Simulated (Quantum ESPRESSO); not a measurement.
# 1T-TiTe2, layer by layer, part 2 of 7

Wanted: polarisability and band edges of 1T-TiTe2, layer by layer.

Quantum ESPRESSO 7.5; plane-wave DFT, PBE, GBRV ultrasoft pseudopotentials.

So far. Step 2 (Variable-cell relaxation, 1 layer):  The last row is no step: it is a fresh SCF in the final cell with a new plane-wave basis, +0 meV from the row before.

### 3. SCF with pw.x, 1 layer: no field

The zero-field run is the reference. tefield and dipfield are on already, so that all runs share k-points and boundary.

Level of this step: plane-wave DFT, PBE, GBRV ultrasoft pseudopotentials (Quantum ESPRESSO 7.5).

n1.f0.in

```
&control
  prefix = 'n1.f0'
  outdir = './out'
  pseudo_dir = './pseudo'
  calculation = 'scf'
  tprnfor = .true.
  tefield = .true.
  dipfield = .true.
/
&system
  ibrav = 0
  nat = 3
  ntyp = 2
  ecutwfc = 40
  ecutrho = 200
  occupations = 'smearing'
  smearing = 'fd'
  degauss = 0.004
  edir = 3
  emaxpos = 0.97
  eopreg = 0.04
  eamp = 0.0
  nbnd = 16
/
&electrons
  conv_thr = 1e-09
  mixing_beta = 0.4
  electron_maxstep = 120
  mixing_mode = 'plain'
/
ATOMIC_SPECIES
  Te  127.6000  te_pbe_v1.uspp.F.UPF
  Ti  47.8670  ti_pbe_v1.4.uspp.F.UPF
CELL_PARAMETERS angstrom
  3.68543911000000 0.00000000000000 0.00000000000000
  -1.84271955500000 3.19168389300000 0.00000000000000
  0.00000000000000 0.00000000000000 20.67592165300000
ATOMIC_POSITIONS crystal
  Te  0.666666666700 0.333333333300 0.414867980000
  Ti  0.000000000000 0.000000000000 0.500000000000
  Te  0.333333333300 0.666666666700 0.585132020000
K_POINTS automatic
  12 12 1 0 0 0
```

Command:

```sh
OMP_NUM_THREADS=1 mpirun -n 4 pw.x -nk 4 -in n1.f0.in > n1.f0.out
```

The program printed:

```text
[banner, memory and clock lines left out]
Program PWSCF v.7.5 starts
[citation notice left out]

[...]
bravais-lattice index     =            0
     lattice parameter (alat)  =       6.9645  a.u.
     unit-cell volume          =    1641.2343 (a.u.)^3
     number of atoms/cell      =            3
     number of atomic types    =            2
     number of electrons       =        24.00
     number of Kohn-Sham states=           16
     kinetic-energy cutoff     =      40.0000  Ry
     charge density cutoff     =     200.0000  Ry
     scf convergence threshold =      1.0E-09
     mixing beta               =       0.4000
     number of iterations used =            8  plain     mixing
     Exchange-correlation=  SLA  PW   PBX  PBC
                           (   1   4   3   4   0   0   0)

[...]
PseudoPot. # 1 for Te read from file:
     ./pseudo/te_pbe_v1.uspp.F.UPF
     Pseudo is Ultrasoft + core correction, Zval =  6.0
     Generated by new atomic code, or converted to UPF format
     Using radial grid of  891 points,  5 beta functions with:
                l(1) =   0
                l(2) =   0
                l(3) =   1
                l(4) =   1
                l(5) =   2
     Q(r) pseudized with  6 coefficients,  rinner =    1.800   1.800   1.800
                                                       1.800   1.800

     PseudoPot. # 2 for Ti read from file:
     ./pseudo/ti_pbe_v1.4.uspp.F.UPF
     Pseudo is Ultrasoft + core correction, Zval = 12.0
     Generated by new atomic code, or converted to UPF format
     Using radial grid of  851 points,  6 beta functions with:
                l(1) =   0
                l(2) =   0
                l(3) =   1
                l(4) =   1
                l(5) =   2
                l(6) =   2
     Q(r) pseudized with  6 coefficients,  rinner =    1.000   1.000   1.000
                                                       1.000   1.000

     atomic species   valence    mass     pseudopotential
     Te                6.00   127.60000     Te( 1.00)
     Ti               12.00    47.86700     Ti( 1.00)

     No symmetry found

[...]
number of k points=    74  Fermi-Dirac smearing, width (Ry)=  0.0040
[...]
Dense  grid:    78559 G-vectors     FFT dimensions: (  32,  32, 180)

     Smooth grid:    55939 G-vectors     FFT dimensions: (  30,  30, 160)

     Initial potential from superposition of free atoms

     starting charge      22.9995, renormalised to      24.0000

     negative rho (up, down):  4.321E-03 0.000E+00

     Adding external electric field

     Computed dipole along edir(3) :
        Dipole                0.0000 Ry au,          0.0000 Debye
        Dipole field          0.0000 Ry au,

        Potential amp.       -0.0000 Ry
        Total length         37.5090 bohr

     Starting wfcs are   18 randomized atomic wfcs

     per-process dynamical memory:    77.1 Mb

     Self-consistent Calculation

     iteration #  1     ecut=    40.00 Ry     beta= 0.40
     Davidson diagonalization with overlap
     ethr =  1.00E-02,  avg # of iterations =  2.0

     negative rho (up, down):  3.940E-03 0.000E+00

     Adding external electric field

     Computed dipole along edir(3) :
        Dipole                0.0004 Ry au,          0.0010 Debye
        Dipole field          0.0000 Ry au,

        Potential amp.       -0.0002 Ry
        Total length         37.5090 bohr

     total energy              =    -171.85579613 Ry
     estimated scf accuracy    <       1.18002730 Ry

     iteration #  2     ecut=    40.00 Ry     beta= 0.40
[...]
negative rho (up, down):  3.873E-03 0.000E+00

[...]
Dipole               -0.0001 Ry au,         -0.0004 Debye
[...]
total energy              =    -172.13424026 Ry
     estimated scf accuracy    <       3.56294873 Ry

     iteration #  3     ecut=    40.00 Ry     beta= 0.40
[...]
negative rho (up, down):  3.823E-03 0.000E+00

[...]
Dipole                0.0001 Ry au,          0.0003 Debye
[...]
total energy              =    -172.45533531 Ry
     estimated scf accuracy    <       0.27200429 Ry

     iteration #  4     ecut=    40.00 Ry     beta= 0.40
[...]
negative rho (up, down):  3.891E-03 0.000E+00

[...]
Dipole               -0.0007 Ry au,         -0.0019 Debye
[...]
total energy              =    -172.26243774 Ry
     estimated scf accuracy    <       0.46984911 Ry

     iteration #  5     ecut=    40.00 Ry     beta= 0.40
[...]
negative rho (up, down):  4.036E-03 0.000E+00

[...]
Dipole                0.0001 Ry au,          0.0002 Debye
[...]
total energy              =    -172.39883548 Ry
     estimated scf accuracy    <       0.88725001 Ry

     iteration #  6     ecut=    40.00 Ry     beta= 0.40
[...]
negative rho (up, down):  4.153E-03 0.000E+00

[...]
Dipole               -0.0029 Ry au,         -0.0074 Debye
[...]
total energy              =    -172.42368513 Ry
     estimated scf accuracy    <       0.23250378 Ry

[...]
iteration # 16     ecut=    40.00 Ry     beta= 0.40
[...]
negative rho (up, down):  4.061E-03 0.000E+00

[...]
Dipole                0.0000 Ry au,          0.0000 Debye
[...]
total energy              =    -172.40061936 Ry
     estimated scf accuracy    <       0.00000018 Ry

     iteration # 17     ecut=    40.00 Ry     beta= 0.40
[...]
negative rho (up, down):  4.061E-03 0.000E+00

[...]
Dipole                0.0000 Ry au,          0.0000 Debye
[...]
total energy              =    -172.40061936 Ry
     estimated scf accuracy    <       0.00000003 Ry

     iteration # 18     ecut=    40.00 Ry     beta= 0.40
[...]
negative rho (up, down):  4.060E-03 0.000E+00

[...]
Dipole                0.0000 Ry au,          0.0000 Debye
[...]
total energy              =    -172.40061937 Ry
     estimated scf accuracy    <          6.0E-09 Ry

     iteration # 19     ecut=    40.00 Ry     beta= 0.40
[...]
negative rho (up, down):  4.060E-03 0.000E+00

[...]
Dipole               -0.0000 Ry au,         -0.0001 Debye
[...]
End of self-consistent calculation

          k = 0.0000 0.0000 0.0000 (  6913 PWs)   bands (ev):

   -57.9752 -34.2230 -34.2230 -34.2007 -12.7646 -11.9592  -4.9748  -2.1951
    -1.9322  -1.9322  -0.1174  -0.0731  -0.0731   0.7677   0.7677   2.9409

          k = 0.0000 0.0962 0.0000 (  6934 PWs)   bands (ev):

   -57.9749 -34.2266 -34.2239 -34.1999 -12.6825 -11.9024  -4.8819  -2.5268
    -1.9222  -1.7260  -0.5502  -0.2919  -0.1220   0.7056   0.9036   2.4567

[...]
the Fermi energy is    -0.5711 ev

!    total energy              =    -172.40061937 Ry
     estimated scf accuracy    <          9.1E-10 Ry
     smearing contrib. (-TS)   =      -0.00090956 Ry
     internal energy E=F+TS    =    -172.39970980 Ry

     The total energy is F=E-TS. E is the sum of the following terms:
     one-electron contribution =    -724.07192451 Ry
     hartree contribution      =     362.42734550 Ry
     xc contribution           =     -46.97270769 Ry
     ewald contribution        =     236.21757690 Ry
     electric field correction =       0.00000000 Ry

     convergence has been achieved in  19 iterations

     negative rho (up, down):  4.060E-03 0.000E+00

     Forces acting on atoms (cartesian axes, Ry/au):

     atom    1 type  1   force =     0.00000001   -0.00000006   -0.00481842
     atom    2 type  2   force =    -0.00000000    0.00000000   -0.00000185
     atom    3 type  1   force =    -0.00000001    0.00000005    0.00482027

     Total force =     0.006816     Total SCF correction =     0.000028

[...]
```

It took 68 s on 4 MPI ranks of Arm Neoverse V1, shared host; peak memory 0.75 GiB; 4.5 min of CPU time.

This step gave:

- free energy: -2345.6299 eV
- energy at zero smearing: -2345.6237 eV
- Fermi energy: -0.5711 eV
- dipole along the normal: -2.08e-5 e·Å
- valence top, on the run's zero: -0.07311 eV
- conduction bottom, on the run's zero: -0.7506 eV

By band count these two levels touch or overlap: there is no gap, and they are no band edges.

The run needed 19 iterations to bring the estimated error under 1e-09 Ry; the largest force on any atom, held or free, is 0.12 eV/Å.

### 4. Electrostatic potential, 1 layer

The vacuum level is read from the electrostatic potential (plot_num = 11), averaged over planes.

n1.f0.pot.in

```
&inputpp
  prefix = 'n1.f0'
  outdir = './out'
  filplot = 'n1.f0.pot.dat'
  plot_num = 11
/
```

Command:

```sh
OMP_NUM_THREADS=1 mpirun -n 4 pp.x -in n1.f0.pot.in > n1.f0.pot.out
```

The program printed:

```text
[banner, memory and clock lines left out]
Program POST-PROC v.7.5 starts

          URL

     ./out/n1.f0.save/

     IMPORTANT: XC functional enforced from input :
     Exchange-correlation= PBE
                           (   1   4   3   4   0   0   0)
     Any further DFT definition will be discarded
     Please, verify this is what you really want

     negative rho (up, down):  4.060E-03 0.000E+00

     Adding external electric field

     Computed dipole along edir(3) :
        Dipole               -0.0000 Ry au,         -0.0001 Debye
        Dipole field         -0.0000 Ry au,

        Potential amp.        0.0000 Ry
        Total length         37.5090 bohr

     Calling punch_plot, plot_num =  11

     Adding external electric field

     Computed dipole along edir(3) :
        Dipole               -0.0000 Ry au,         -0.0001 Debye
        Dipole field         -0.0000 Ry au,

        Potential amp.        0.0000 Ry
        Total length         37.5090 bohr

     Writing data to file  n1.f0.pot.dat
     Message from routine chdens:
     namelist plot not found or invalid, exiting
```

Wall time 0.97 s (4 MPI ranks); peak memory 0.1 GiB.

Numbers from this step:

| Item | Value |
| --- | --- |
| work function of the upper face | 4.765 eV |
| slope of the potential above | 7.89e-5 eV/Å |
| upper vacuum line continued to the top atoms, over the Fermi level | 4.765 eV |
| work function of the lower face | 4.765 eV |
| slope of the potential below | -5.99e-5 eV/Å |
| lower vacuum line continued to the bottom atoms, over the Fermi level | 4.764 eV |

Electrostatic potential energy of an electron, with the sawtooth; zero at the Fermi level. The potential energy, planar mean by z:

| z (Å) | potential energy, planar mean (eV) |
| --- | --- |
| 0.0 | 4.76 |
| 0.5 | 4.76 |
| 1.0 | 4.76 |
| 1.5 | 4.76 |
| 2.0 | 4.76 |
| 2.5 | 4.76 |
| 3.0 | 4.76 |
| 3.5 | 4.76 |
| 4.0 | 4.76 |
| 4.5 | 4.76 |
| 5.0 | 4.76 |
| 5.5 | 4.75 |
| 6.0 | 4.72 |
| 6.5 | 4.59 |
| 7.0 | 4.04 |
| 7.5 | 1.88 |
| 8.0 | 7.53 |
| 8.5 | 20.2 |
| 9.0 | 11.7 |
| 9.5 | -2.69 |
| 10.0 | -8.91 |
| 10.5 | -11.2 |
| 11.0 | -4.44 |
| 11.5 | 5.27 |
| 12.0 | 19.7 |
| 12.5 | 13.2 |
| 13.0 | 1.29 |
| 13.5 | 3.57 |
| 14.0 | 4.48 |
| 14.5 | 4.69 |
| 15.0 | 4.75 |
| 15.5 | 4.76 |
| 16.0 | 4.76 |
| 16.5 | 4.76 |
| 17.0 | 4.76 |
| 17.5 | 4.77 |
| 18.0 | 4.77 |
| 18.5 | 4.77 |
| 19.0 | 4.77 |
| 19.5 | 4.77 |
| 20.0 | 4.76 |
| 20.5 | 4.76 |

### 5. Ground state, 1 layer: field 0.1 V/Å

eamp is the field in Hartree atomic units (1 a.u. = 51.42 V/Å). With dipfield on, it is the field in the vacuum beside an isolated sheet. The run starts from the density of the one before.

n1.f1.in, as its differences from the input of step 3:

```diff
@@ -1,3 +1,3 @@
 &control
-  prefix = 'n1.f0'
+  prefix = 'n1.f1'
   outdir = './out'
@@ -21,3 +21,3 @@
   eopreg = 0.04
-  eamp = 0.0
+  eamp = 0.00194469
   nbnd = 16
@@ -29,2 +29,3 @@
   mixing_mode = 'plain'
+  startingpot = 'file'
 /
```

Command:

```sh
cp -r out/n1.f0.save out/n1.f1.save
OMP_NUM_THREADS=1 mpirun -n 4 pw.x -nk 4 -in n1.f1.in > n1.f1.out
```

The program printed:

```text
[banner, memory and clock lines left out]
Program PWSCF v.7.5 starts
[...]
number of electrons       =        24.00
     number of Kohn-Sham states=           16
     kinetic-energy cutoff     =      40.0000  Ry
     charge density cutoff     =     200.0000  Ry
[...]
number of k points=    74  Fermi-Dirac smearing, width (Ry)=  0.0040
[...]
Dense  grid:    78559 G-vectors     FFT dimensions: (  32,  32, 180)
[...]
The initial density is read from file :
[...]
negative rho (up, down):  4.060E-03 0.000E+00
[...]
Starting wfcs are   18 randomized atomic wfcs
[...]
negative rho (up, down):  4.055E-03 0.000E+00
[...]
estimated scf accuracy    <       0.01930979 Ry
[...]
negative rho (up, down):  4.045E-03 0.000E+00
[...]
estimated scf accuracy    <       0.33234628 Ry
[...]
negative rho (up, down):  4.047E-03 0.000E+00
[...]
estimated scf accuracy    <       0.00093397 Ry
[...]
negative rho (up, down):  4.051E-03 0.000E+00
[...]
estimated scf accuracy    <       0.00001296 Ry
[...]
negative rho (up, down):  4.054E-03 0.000E+00
[...]
estimated scf accuracy    <       0.00000149 Ry
[...]
negative rho (up, down):  4.056E-03 0.000E+00
[...]
estimated scf accuracy    <       0.00000031 Ry
[...]
negative rho (up, down):  4.057E-03 0.000E+00
[...]
estimated scf accuracy    <       0.00000012 Ry
[...]
negative rho (up, down):  4.058E-03 0.000E+00
[...]
estimated scf accuracy    <       0.00000002 Ry
[...]
negative rho (up, down):  4.059E-03 0.000E+00
[...]
Computed dipole along edir(3) :
        Dipole                0.0762 Ry au,          0.1937 Debye
        Dipole field          0.0006 Ry au,
        E field amplitude [Ha a.u.]:  1.9447E-03
        Potential amp.        0.1021 Ry
        Total length         37.5090 bohr
[...]
the Fermi energy is    -0.5572 ev
!    total energy              =    -172.40076760 Ry
     estimated scf accuracy    <          3.2E-10 Ry
     smearing contrib. (-TS)   =      -0.00090957 Ry
     internal energy E=F+TS    =    -172.39985802 Ry
[...]
one-electron contribution =    -724.07152010 Ry
     hartree contribution      =     362.42704735 Ry
     xc contribution           =     -46.97271022 Ry
     ewald contribution        =     236.21757690 Ry
     electric field correction =      -0.00025195 Ry
     convergence has been achieved in   9 iterations
     negative rho (up, down):  4.059E-03 0.000E+00
[...]
Total force =     0.006848     Total SCF correction =     0.000018
[...]
```

Wall time 42 s (4 MPI ranks); peak memory 0.55 GiB; 2.8 min of CPU time.

Read from the output:

```
free energy                          : -2345.6319 eV
energy at zero smearing              : -2345.6258 eV
Fermi energy                         : -0.5572 eV
dipole along the normal              : 0.04033 e·Å
valence top, on the run's zero       : -0.05923 eV
conduction bottom, on the run's zero : -0.7367 eV
```

By band count these two levels touch or overlap: there is no gap, and they are no band edges.

(Part 2 of 7 ends here.)

[Logs are printed without paths, hosts, clocks, repeated set-up lines and the standing remarks that a program may print on its own settings, such as how far it seeks lower states.]

[Hosts, paths, dates, database ids (printed as entryN), source tags and the programs' standing remarks are cut or masked in the printed files.]

[Maps of the electrostatic potential energy from the unnamed code leave out the sawtooth potential of an applied field or a dipole correction, so their vacuum need not be flat; planar profiles and work functions include it.]
